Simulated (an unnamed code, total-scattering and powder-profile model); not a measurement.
# The PDF of KAl₃

Space group P-6m2 (no. 187), a = 3.1166 Å, c = 10.2055 Å.

| site | atom | x | y | z |
| --- | --- | --- | --- | --- |
| 1a | K | 0 | 0 | 0 |
| 2i | Al | 2/3 | 1/3 | 0.7079 |
| 1b | Al | 0 | 0 | 1/2 |

The structure is made up (other elements in a known structure type) and was relaxed with DFT (r2SCAN) in that symmetry; it need not be stable.

G(r) = 4πr[ρ(r) − ρ₀] is calculated in real space: each pair gives a Gaussian of variance (Ui + Uj)(1 − δ₂/r² + Qbroad²r²) and weight bi bj/⟨b⟩², damped by exp(−(Qdamp r)²/2) and cut at Qmax. Settings: neutron weights, Uiso K 0.0105, Al 0.0118 Å², Qmax 25 Å⁻¹, Qdamp 0.02 Å⁻¹, Qbroad 0.017 Å⁻¹, δ₂ 0 Å², r up to 12.0 Å.

Q: Where are the maxima of G(r), and which pairs make the first ones?

| maximum (Å) | G (Å⁻²) | heaviest pairs near it |
| --- | --- | --- |
| 3.10 | 3.6 | Al–Al 3.117 Å, 6 per Al on average; K–K 3.117 Å, 6 per K on average |
| 4.18 | -0.4 | Al–Al 4.178 to 4.244 Å, 4.7 per Al on average |

Weights bi bj/⟨b⟩² an atom pair: K–K 1.10, K–Al 1.03, Al–Al 0.97.

Further pairs under 3.3 Å, not among the heaviest above: Al–Al 2.782 Å, 4 per Al.

Maxima of clear prominence from the shortest distance on, r in Å (G in Å⁻²): 3.10 (3.6), 4.18 (-0.4), 4.66 (-0.9), 5.31 (3.6), 6.05 (0.4), 6.84 (0.4), 7.45 (1.0), 8.18 (4.7), 9.69 (1.8), 10.66 (2.0), 11.27 (0.8).

```text
 0.90  -0.53   1.00  -0.58   1.10  -0.64   1.20  -0.70
 1.30  -0.76   1.40  -0.82   1.50  -0.88   1.60  -0.94
 1.70  -0.99   1.80  -1.05   1.90  -1.11   2.00  -1.17
 2.10  -1.23   2.20  -1.28   2.30  -1.32   2.40  -1.28
 2.50  -0.96   2.60  -0.16   2.70   0.88   2.80   1.62
 2.90   2.14   3.00   3.02   3.10   3.64   3.20   2.95
 3.30   1.64   3.40   0.93   3.50   0.51   3.60  -0.34
 3.70  -1.33   3.80  -1.88   3.90  -1.85   4.00  -1.32
 4.10  -0.62   4.20  -0.38   4.30  -0.84   4.40  -1.42
 4.50  -1.45   4.60  -1.06   4.70  -0.98   4.80  -1.41
 4.90  -1.61   5.00  -0.80   5.10   1.03   5.20   2.87
 5.30   3.63   5.40   3.20   5.50   2.25   5.60   1.22
 5.70   0.17   5.80  -0.40   5.90  -0.13   6.00   0.30
 6.10   0.29   6.20  -0.16   6.30  -1.05   6.40  -2.11
 6.50  -2.55   6.60  -1.91   6.70  -0.58   6.80   0.36
 6.90   0.23   7.00  -0.39   7.10  -0.73   7.20  -0.63
 7.30   0.02   7.40   0.89   7.50   0.86   7.60  -0.36
 7.70  -1.58   7.80  -1.70   7.90  -0.36   8.00   2.02
 8.10   4.14   8.20   4.69   8.30   3.49   8.40   1.44
 8.50  -0.21   8.60  -1.02   8.70  -1.65   8.80  -2.59
 8.90  -3.48   9.00  -3.72   9.10  -2.84   9.20  -1.06
 9.30   0.48   9.40   0.85   9.50   0.76   9.60   1.28
 9.70   1.75   9.80   0.93   9.90  -0.52  10.00  -1.01
10.10  -0.27  10.20   0.69  10.30   0.92  10.40   0.64
10.50   0.93  10.60   1.80  10.70   1.84  10.80   0.26
10.90  -1.69  11.00  -2.19  11.10  -1.01  11.20   0.43
11.30   0.75  11.40   0.08  11.50  -0.81  11.60  -1.78
11.70  -2.28  11.80  -1.21
```
(pairs of r in Å and G in Å⁻²)

Run time: 34 s on 4 threads of Arm Neoverse N1, shared host (unnamed code, cell relaxation, r2SCAN, KAl3, 4 atoms, k-mesh 9×9×3, cutoff 500 eV).

[Logs are printed without paths, hosts, clocks, repeated set-up lines and the standing remarks that a program may print on its own settings, such as how far it seeks lower states.]

[A formula made up here can match a known compound.]
